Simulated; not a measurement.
# Stack of 1T-ZnBr2 under 2H-WSe2, shifted by a third of the diagonal in a perpendicular field, part 3 of 4

What dipole does a perpendicular field induce in the stack of 1T-ZnBr2 under 2H-WSe2, shifted by a third of the diagonal, and does the gap follow? A positive field points along +c.

Plane-wave DFT, RPBE-D3(BJ), built-in PAW (the session's first sound run).

So far, gap along the path (eV): step 3 (single point, field 0) 1.75; step 4 (field 0.1 V/Å) 1.75; step 5 (field -0.1 V/Å) 1.75; step 6 (field 0.5 V/Å) 1.75; step 7 (field -0.3 V/Å) 1.74.

### 9. Same geometry, cutoff 420 eV, functional LDA

This step: plane-wave DFT, LDA, built-in PAW.

The geometry is kept and the functional is LDA; other changes against the main runs: SCF threshold 1.0e-10 → 1.0e-09 eV, k-mesh 18×18×1 → 6×6×1 and no dispersion term, which doesn't act on the electrons.

Contents of input.yaml:

```yaml
crystal:
  lattice:
    - [3.2523508063, 0.0, 0.0]
    - [-1.6261754032, 2.8166184203, 0.0]
    - [0.0, 0.0, 27.2185130864]
  atoms:
    - { symbol: Br, position: [0.6666666667, 0.3333333333, 0.3306572983] }
    - { symbol: Zn, position: [0.0, 0.0, 0.3903310033] }
    - { symbol: Br, position: [0.3333333333, 0.6666666667, 0.4499300358] }
    - { symbol: Se, position: [0.6666666667, 0.3333333333, 0.5479670258] }
    - { symbol: W, position: [0.3333333333, 0.6666666667, 0.6086290533] }
    - { symbol: Se, position: [0.6666666667, 0.3333333333, 0.6693427017] }
kpoints:
  mp_grid: { grid: [6, 6, 1] }
hamiltonian:
  xc: lda
scf:
  occupations: { method: fermi_dirac, width: 0.02585 }
  convergence: { dr2_threshold: 1.0e-09 }
efield:
  axis: 3
  dipole_correction: true
  ramp_position: 0.97
  ramp_width: 0.06
  amplitude: 0.1
output:
  write_potential: true
  write_density: true
  volumetric_format: npy
```

The run is started by

```bash
$ dft run input.yaml --threads 4 --pin off --max-ram 6144MiB --backend cpu --events-out ev --progress --plain --runs-dir out
```

Numbers of over 12 decimals in the logs are rounded to 6 here.

The log of the run:

```text
[...]
Crystal: 6 atoms, lattice volume = 249.339 Å³
Basis set: ecut = 420 eV, 4987 PW (Γ)
Bands: 44, of which v1, the nominal top of the filled ones, is band 36 counted from 1 (35 counted from 0)
Symmetry: 6 space group operations
[...]
k-points: 7 of 36 (time reversal used)
[...]
SCF iter   1: F=—  HF=-29534.320868 eV  |F-HF|=—  |Δ(HF+E_count)|=         —  Δρ=2.20e-2  dr2=2.72e0  ethr=3.10e-3  p=0.058 e·Å  D=4.24e-2 V/Å  ΔV_dip=-1.15 eV  dr2_dipole=3.01e-2  V_vac-E_F(+/−)=6.43/5.09 eV  ⟨swp⟩=12.4  Hψ=1653  notcnv=0
[...]
SCF iter  13: F=-29533.556045 eV  HF=-29533.556045 eV  |F-HF|=5.75e-10  |Δ(HF+E_count)|=   4.62e-9  Δρ=3.95e-7  dr2=7.23e-10  ethr=1.39e-12  p=0.043 e·Å  D=3.09e-2 V/Å  ΔV_dip=-0.84 eV  dr2_dipole=1.09e-11  V_vac-E_F(+/−)=5.20/3.55 eV  ⟨swp⟩=14.3  Hψ=1260  notcnv=0
SCF 1 converged in 13 iterations: F = -29533.556045 eV  dr2 = 7.23e-10
[...]
SCF converged after 13 iterations
Free energy (F): -29533.556045 eV
[...]
Internal energy: -29533.556045 eV  (E = F + TS)
E sigma→0 (E₀):  -29533.556045 eV
Fermi energy:    3.006648 eV
Dipole field:    D = 0.030898 V/Å  (p = 0.042575 e·Å, saw-weighted, corrected)
Work function:   not extracted (applied field tilts the vacuum); planar V_es + V_field profile in the machine report
[...]
--- Band table (eV; the first three rows and the last of 7) ---
  k-point 0: bands = [... 32 lower, 1.2932, 1.6607, 1.6607, 1.9765, 5.2698, 5.2698, 5.2821, 5.5045, ... 4 higher]
  k-point 1: bands = [... 32 lower, 0.7756, 1.1280, 1.4015, 1.7493, 4.4373, 4.8239, 5.0209, 5.9057, ... 4 higher]
  k-point 2: bands = [... 32 lower, 0.4133, 0.8440, 0.9153, 1.0852, 4.4600, 4.5985, 4.9383, 5.7088, ... 4 higher]
  k-point 6: bands = [... 32 lower, -0.6632, -0.2747, 0.0547, 2.1398, 3.8739, 4.3121, 5.3481, 5.7822, ... 4 higher]
```

Elapsed: 3.8 s, on 4 threads of Arm Neoverse V1, shared host; peak memory 0.59 GiB; 13 s of CPU time.

This step gave:

- dipole along the normal: 0.04257 e·Å

The dipole is 0.0426 e·Å.

### 10. Same geometry, cutoff 420 eV, functional LDA (run 2)

The same run in the opposite field.

input.yaml, as its differences from that of step 9:

```diff
@@ -24,3 +24,3 @@
   ramp_width: 0.06
-  amplitude: 0.1
+  amplitude: -0.1
 output:
```

The log of the run:

```text
[...]
Crystal: 6 atoms, lattice volume = 249.339 Å³
Basis set: ecut = 420 eV, 4987 PW (Γ)
Bands: 44, of which v1, the nominal top of the filled ones, is band 36 counted from 1 (35 counted from 0)
Symmetry: 6 space group operations
[...]
k-points: 7 of 36 (time reversal used)
[...]
k-point 0: bands = [... 32 lower, 1.3431, 1.7381, 1.7381, 1.9027, 5.1888, 5.1888, 5.4157, 5.4163, ... 4 higher]
  k-point 1: bands = [... 32 lower, 0.8300, 1.0415, 1.4734, 1.6805, 4.3540, 4.7464, 4.9374, 5.8204, ... 4 higher]
  k-point 2: bands = [... 32 lower, 0.3452, 0.8310, 0.8372, 1.0856, 4.3778, 4.5149, 4.9733, 5.6552, ... 4 higher]
  k-point 6: bands = [... 32 lower, -0.6553, -0.2588, 0.0330, 2.0574, 3.7903, 4.3170, 5.3220, 5.7075, ... 4 higher]
[key lines of the parts left out:]
SCF converged after 14 iterations
Free energy (F): -29533.558214 eV
Fermi energy:    2.923583 eV
Dipole field:    D = -0.046648 V/Å  (p = -0.064278 e·Å, saw-weighted, corrected)
```

Run time: 3.9 s. Hardware: 4 threads; peak memory 0.59 GiB.

The dipole is -0.0643 e·Å.

### 11. Response at this level

This step: plane-wave DFT, LDA, built-in PAW; response to a field along the normal, atoms held.

The two signs of the field give the slope at this level.

Numbers from this step:

| Quantity | Value |
| --- | --- |
| equivalent conductor thickness p/(ε₀AE) | 10.55 Å |

The induced dipole is that of a conductor 10.55 Å thick.

### 12. Same geometry, cutoff 420 eV, functional PBE

This step: plane-wave DFT, PBE, built-in PAW.

The geometry is kept and the functional is PBE; other changes against the main runs: SCF threshold 1.0e-10 → 1.0e-09 eV, k-mesh 18×18×1 → 6×6×1 and no dispersion term, which doesn't act on the electrons.

input.yaml, as its differences from that of step 10:

```diff
@@ -15,3 +15,3 @@
 hamiltonian:
-  xc: lda
+  xc: pbe
 scf:
@@ -24,3 +24,3 @@
   ramp_width: 0.06
-  amplitude: -0.1
+  amplitude: 0.1
 output:
```

The log of the run:

```text
[...]
Crystal: 6 atoms, lattice volume = 249.339 Å³
Basis set: ecut = 420 eV, 4987 PW (Γ)
Bands: 44, of which v1, the nominal top of the filled ones, is band 36 counted from 1 (35 counted from 0)
Symmetry: 6 space group operations
[...]
k-points: 7 of 36 (time reversal used)
[...]
k-point 0: bands = [... 32 lower, 1.5421, 1.9098, 1.9098, 2.2966, 5.5903, 5.5903, 5.6614, 5.8235, ... 4 higher]
  k-point 1: bands = [... 32 lower, 1.0307, 1.4029, 1.6525, 2.0545, 4.7867, 5.1837, 5.3407, 6.2324, ... 4 higher]
  k-point 2: bands = [... 32 lower, 0.6926, 1.1127, 1.2166, 1.3585, 4.8100, 4.9319, 5.3581, 6.0813, ... 4 higher]
  k-point 6: bands = [... 32 lower, -0.3898, -0.0040, 0.3299, 2.4643, 4.2104, 4.7248, 5.7256, 6.1280, ... 4 higher]
[key lines of the parts left out:]
SCF converged after 13 iterations
Free energy (F): -30210.865434 eV
Fermi energy:    3.337167 eV
Dipole field:    D = 0.030171 V/Å  (p = 0.041574 e·Å, saw-weighted, corrected)
```

It took 3.9 s on 4 threads; peak memory 0.6 GiB.

The dipole is 0.0416 e·Å.

### 13. Same geometry, cutoff 420 eV, functional PBE (run 2)

The same run in the opposite field.

input.yaml, as its differences from that of step 12:

```diff
@@ -24,3 +24,3 @@
   ramp_width: 0.06
-  amplitude: 0.1
+  amplitude: -0.1
 output:
```

The log of the run:

```text
[...]
Crystal: 6 atoms, lattice volume = 249.339 Å³
Basis set: ecut = 420 eV, 4987 PW (Γ)
Bands: 44, of which v1, the nominal top of the filled ones, is band 36 counted from 1 (35 counted from 0)
Symmetry: 6 space group operations
[...]
k-points: 7 of 36 (time reversal used)
[...]
k-point 0: bands = [... 32 lower, 1.5921, 1.9897, 1.9897, 2.2198, 5.5065, 5.5065, 5.7324, 5.7324, ... 4 higher]
  k-point 1: bands = [... 32 lower, 1.0858, 1.3149, 1.7267, 1.9822, 4.6992, 5.1033, 5.2544, 6.1442, ... 4 higher]
  k-point 2: bands = [... 32 lower, 0.6225, 1.1078, 1.1354, 1.3500, 4.7236, 4.8454, 5.3920, 6.0286, ... 4 higher]
  k-point 6: bands = [... 32 lower, -0.3796, 0.0130, 0.3057, 2.3790, 4.1238, 4.7249, 5.7033, 6.0500, ... 4 higher]
[key lines of the parts left out:]
SCF converged after 15 iterations
Free energy (F): -30210.867768 eV
Fermi energy:    3.251162 eV
Dipole field:    D = -0.047121 V/Å  (p = -0.064930 e·Å, saw-weighted, corrected)
```

The job ended after 4.1 s (4 threads; peak memory 0.6 GiB).

The dipole is -0.0649 e·Å.

### 14. Response at this level

This step: plane-wave DFT, PBE, built-in PAW; response to a field along the normal, atoms held.

The induced dipole is that of a conductor 10.52 Å thick.

### 15. Same geometry, cutoff 500 eV, functional r2SCAN

This step: plane-wave DFT, r2SCAN, built-in PAW.

The geometry is kept and the functional is r2SCAN; other changes against the main runs: SCF threshold 1.0e-10 → 1.0e-09 eV, cutoff 420 → 500, k-mesh 18×18×1 → 6×6×1 and no dispersion term, which doesn't act on the electrons.

input.yaml, as its differences from that of step 13:

```diff
@@ -15,3 +15,3 @@
 hamiltonian:
-  xc: pbe
+  xc: r2scan
 scf:
@@ -24,3 +24,3 @@
   ramp_width: 0.06
-  amplitude: -0.1
+  amplitude: 0.1
 output:
```

The log of the run:

```text
[...]
Crystal: 6 atoms, lattice volume = 249.339 Å³
Basis set: ecut = 500 eV, 6273 PW (Γ), exchange–correlation on 96×96×800 points (64 copies of the dense FFT grid, shifted against one another)
Bands: 44, of which v1, the nominal top of the filled ones, is band 36 counted from 1 (35 counted from 0)
Symmetry: 6 space group operations
[...]
k-points: 7 of 36 (time reversal used)
[...]
k-point 0: bands = [... 32 lower, 1.1880, 1.5579, 1.5579, 2.1347, 5.5569, 5.5569, 5.7747, 5.7747, ... 4 higher]
  k-point 1: bands = [... 32 lower, 0.6670, 1.1177, 1.2967, 1.8505, 4.7880, 5.2412, 5.2812, 6.2195, ... 4 higher]
  k-point 2: bands = [... 32 lower, 0.3775, 0.7616, 0.9896, 1.0371, 4.7955, 4.8780, 5.5509, 6.2074, ... 4 higher]
  k-point 6: bands = [... 32 lower, -0.7700, -0.3790, -0.0245, 2.2793, 4.1441, 4.8205, 5.8109, 6.1660, ... 4 higher]
[key lines of the parts left out:]
SCF converged after 14 iterations
Free energy (F): -30268.171346 eV
Fermi energy:    3.211637 eV
Dipole field:    D = 0.028767 V/Å  (p = 0.039640 e·Å, saw-weighted, corrected)
```

The job ended after 10 s (4 threads; peak memory 1 GiB).

The dipole is 0.0396 e·Å.

### 16. Same geometry, cutoff 500 eV, functional r2SCAN (run 2)

The same run in the opposite field.

input.yaml, as its differences from that of step 15:

```diff
@@ -24,3 +24,3 @@
   ramp_width: 0.06
-  amplitude: 0.1
+  amplitude: -0.1
 output:
```

The log of the run:

```text
[...]
Crystal: 6 atoms, lattice volume = 249.339 Å³
Basis set: ecut = 500 eV, 6273 PW (Γ), exchange–correlation on 96×96×800 points (64 copies of the dense FFT grid, shifted against one another)
Bands: 44, of which v1, the nominal top of the filled ones, is band 36 counted from 1 (35 counted from 0)
Symmetry: 6 space group operations
[...]
k-points: 7 of 36 (time reversal used)
[...]
k-point 0: bands = [... 32 lower, 1.2402, 1.6465, 1.6465, 2.0487, 5.4649, 5.4649, 5.6738, 5.6738, ... 4 higher]
  k-point 1: bands = [... 32 lower, 0.7264, 1.0225, 1.3790, 1.7680, 4.6906, 5.1502, 5.1858, 6.1223, ... 4 higher]
  k-point 2: bands = [... 32 lower, 0.2996, 0.7747, 0.8983, 1.0092, 4.6984, 4.7824, 5.5827, 6.1548, ... 4 higher]
  k-point 6: bands = [... 32 lower, -0.7539, -0.3618, -0.0561, 2.1846, 4.0482, 4.8081, 5.7993, 6.0772, ... 4 higher]
[key lines of the parts left out:]
SCF converged after 15 iterations
Free energy (F): -30268.173900 eV
Fermi energy:    3.116393 eV
Dipole field:    D = -0.047307 V/Å  (p = -0.065185 e·Å, saw-weighted, corrected)
```

The job ended after 12 s (4 threads; peak memory 0.98 GiB).

The dipole is -0.0652 e·Å.

### 17. Response at this level

This step: plane-wave DFT, r2SCAN, built-in PAW; response to a field along the normal, atoms held.

The induced dipole is that of a conductor 10.35 Å thick.

### 18. Same geometry, cutoff 420 eV, functional HSE06

This step: plane-wave DFT, HSE06, built-in PAW.

The geometry is kept and the functional is HSE06; other changes against the main runs: SCF threshold 1.0e-10 → 1.0e-09 eV, k-mesh 18×18×1 → 6×6×1 and no dispersion term, which doesn't act on the electrons.

input.yaml, as its differences from that of step 16:

```diff
@@ -15,3 +15,3 @@
 hamiltonian:
-  xc: r2scan
+  xc: hse06
 scf:
@@ -24,3 +24,3 @@
   ramp_width: 0.06
-  amplitude: -0.1
+  amplitude: 0.1
 output:
```

The log of the run:

```text
[...]
Crystal: 6 atoms, lattice volume = 249.339 Å³
Basis set: ecut = 420 eV, 4987 PW (Γ)
Bands: 44, of which v1, the nominal top of the filled ones, is band 36 counted from 1 (35 counted from 0)
Symmetry: 6 space group operations
[...]
k-points: 7 of 36 (time reversal used)
[...]
k-point 1: bands = [... 32 lower, 0.2497, 0.7899, 0.8658, 1.5902, 5.0229, 5.4917, 5.5857, 6.6062]
  k-point 2: bands = [... 32 lower, -0.0008, 0.3113, 0.6504, 0.7102, 5.0396, 5.1621, 5.8578, 6.4762]
  k-point 6: bands = [... 32 lower, -1.2860, -0.8628, -0.4509, 2.1004, 4.3247, 5.1033, 6.1685, 6.5025]
  guard bands above this table: 4 of the run's 44 bands. The solve was not asked for them (output.publish_guard_bands: true or output.eigenvalues: true publishes all)
[key lines of the parts left out:]
Free energy (F): -30218.934880 eV
Fermi energy:    3.212518 eV
Dipole field:    D = 0.029118 V/Å  (p = 0.040123 e·Å, saw-weighted, corrected)
```

It took 48 s on 4 threads; peak memory 3.7 GiB.

A gap read on the k-mesh alone can miss the band edges.

The dipole is 0.0401 e·Å.

### 19. Same geometry, cutoff 420 eV, functional HSE06 (run 2)

The same run in the opposite field.

input.yaml, as its differences from that of step 18:

```diff
@@ -24,3 +24,3 @@
   ramp_width: 0.06
-  amplitude: 0.1
+  amplitude: -0.1
 output:
```

The log of the run:

```text
[...]
Crystal: 6 atoms, lattice volume = 249.339 Å³
Basis set: ecut = 420 eV, 4987 PW (Γ)
Bands: 44, of which v1, the nominal top of the filled ones, is band 36 counted from 1 (35 counted from 0)
Symmetry: 6 space group operations
[...]
k-points: 7 of 36 (time reversal used)
[...]
--- Band table (eV; the first three rows and the last of 7) ---
  k-point 0: bands = [... 32 lower, 0.8671, 1.2241, 1.2241, 1.8198, 5.7908, 5.7908, 6.0210, 6.0210]
  k-point 1: bands = [... 32 lower, 0.3067, 0.6906, 0.9497, 1.5043, 4.9204, 5.3983, 5.4869, 6.5056]
  k-point 2: bands = [... 32 lower, -0.0838, 0.3635, 0.5556, 0.6419, 4.9384, 5.0631, 5.8792, 6.4370]
  k-point 6: bands = [... 32 lower, -1.2571, -0.8537, -0.4949, 2.0021, 4.2253, 5.0839, 6.1629, 6.4134]
[...]
[key lines of the parts left out:]
Free energy (F): -30218.937299 eV
Fermi energy:    3.113688 eV
Dipole field:    D = -0.046676 V/Å  (p = -0.064316 e·Å, saw-weighted, corrected)
```

Run time: 47 s. Hardware: 4 threads; peak memory 3.7 GiB.

The dipole is -0.0643 e·Å.

### 20. Comparing the runs

Times are for 4 threads of Arm Neoverse V1, shared host. The runs compared:

| no. | functional | field | dipole along the normal (e·Å) | time | memory (GiB) |
| --- | --- | --- | --- | --- | --- |
| 1 | lda | 0.1 V/Å | 0.04257 | 3.8 s | 0.59 |
| 2 | lda | -0.1 V/Å | -0.06428 | 3.9 s | 0.59 |
| 3 | pbe | 0.1 V/Å | 0.04157 | 3.9 s | 0.6 |
| 4 | pbe | -0.1 V/Å | -0.06493 | 4.1 s | 0.6 |
| 5 | r2scan | 0.1 V/Å | 0.03964 | 10 s | 1 |
| 6 | r2scan | -0.1 V/Å | -0.06519 | 12 s | 0.98 |
| 7 | hse06 | 0.1 V/Å | 0.04012 | 48 s | 3.7 |
| 8 | hse06 | -0.1 V/Å | -0.06432 | 47 s | 3.7 |

### 21. Response at this level

This step: plane-wave DFT, HSE06, built-in PAW; response to a field along the normal, atoms held.

The induced dipole is that of a conductor 10.31 Å thick.

[end of part 3 of 4]

[Logs are printed without paths, hosts, clocks, repeated set-up lines and the standing remarks that a program may print on its own settings, such as how far it seeks lower states.]

[Hosts, paths, dates, database ids (printed as entryN), source tags and the programs' standing remarks are cut or masked in the printed files.]

[Maps of the electrostatic potential energy from the program leave out the sawtooth potential of an applied field or a dipole correction, so their vacuum need not be flat; planar profiles and work functions include it.]
